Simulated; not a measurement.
Entries from a set of simulations; values are calculated unless marked as measured.

```json
{"subject": "Simulated STM of W(111)", "lattice_ang": [[4.4689, 0.0, 0.0], [-2.2345, 3.8702, 0.0], [0.0, 0.0, 25.2099]], "atoms": [["W", 0.0, 0.0, 0.3372], ["W", 0.6667, 0.3333, 0.3734], ["W", 0.3333, 0.6667, 0.4095], ["W", 1.0, 1.0, 0.4419], ["W", 0.6667, 0.3333, 0.4795], ["W", 0.3333, 0.6667, 0.5184], ["W", 1.0, 1.0, 0.5523], ["W", 0.6667, 0.3333, 0.5953], ["W", 0.3333, 0.6667, 0.6229], ["W", 1.0, 1.0, 0.6514]], "method": "plane-wave DFT, r2SCAN, built-in PAW; Tersoff-Hamann images (and 1 further level or step)", "program": "unnamed code", "settings_of_one_run": "cutoff 500 eV, 18×18×1 k-mesh, Fermi-Dirac occupations, smearing width 0.05 eV, surface W(111), biases (-0.3, -1, -2, 0.3, 1, 2) V, heights (3.5) Å, PAW set soft 2", "cost": "4 runs, 4.5 min in all on 4 threads of Intel Xeon Platinum 8488C (Sapphire Rapids), shared host (the runs of this entry)", "notes": "The program’s warnings: published levels not confirmed and xc potential rough in thin density. The in-plane cell was held at the value typed in, not relaxed. Spin-orbit coupling is left out, which matters for the bands of elements this heavy.", "results": {"work_function": "4.22 eV", "filled_states_sample_bias_minus_0p3_v_setpoint_the_mean_density_at_3p5_a": "corrugation 0.33 Å, highest over W", "filled_states_sample_bias_minus_1_v_setpoint_the_mean_density_at_3p5_a": "corrugation 0.19 Å, highest over W", "filled_states_sample_bias_minus_2_v_setpoint_the_mean_density_at_3p5_a": "corrugation 0.17 Å, highest over W", "empty_states_sample_bias_plus_0p3_v_setpoint_the_mean_density_at_3p5_a": "corrugation 0.46 Å, highest over W", "empty_states_sample_bias_plus_1_v_setpoint_the_mean_density_at_3p5_a": "corrugation 0.34 Å, highest over W", "empty_states_sample_bias_plus_2_v_setpoint_the_mean_density_at_3p5_a": "corrugation 0.64 Å, highest over W"}}
```

[Logs are printed without paths, hosts, clocks, repeated set-up lines and the standing remarks that a program may print on its own settings, such as how far it seeks lower states.]

[Hosts, paths, dates, database ids (printed as entryN), source tags and the programs' standing remarks are cut or masked in the printed files.]
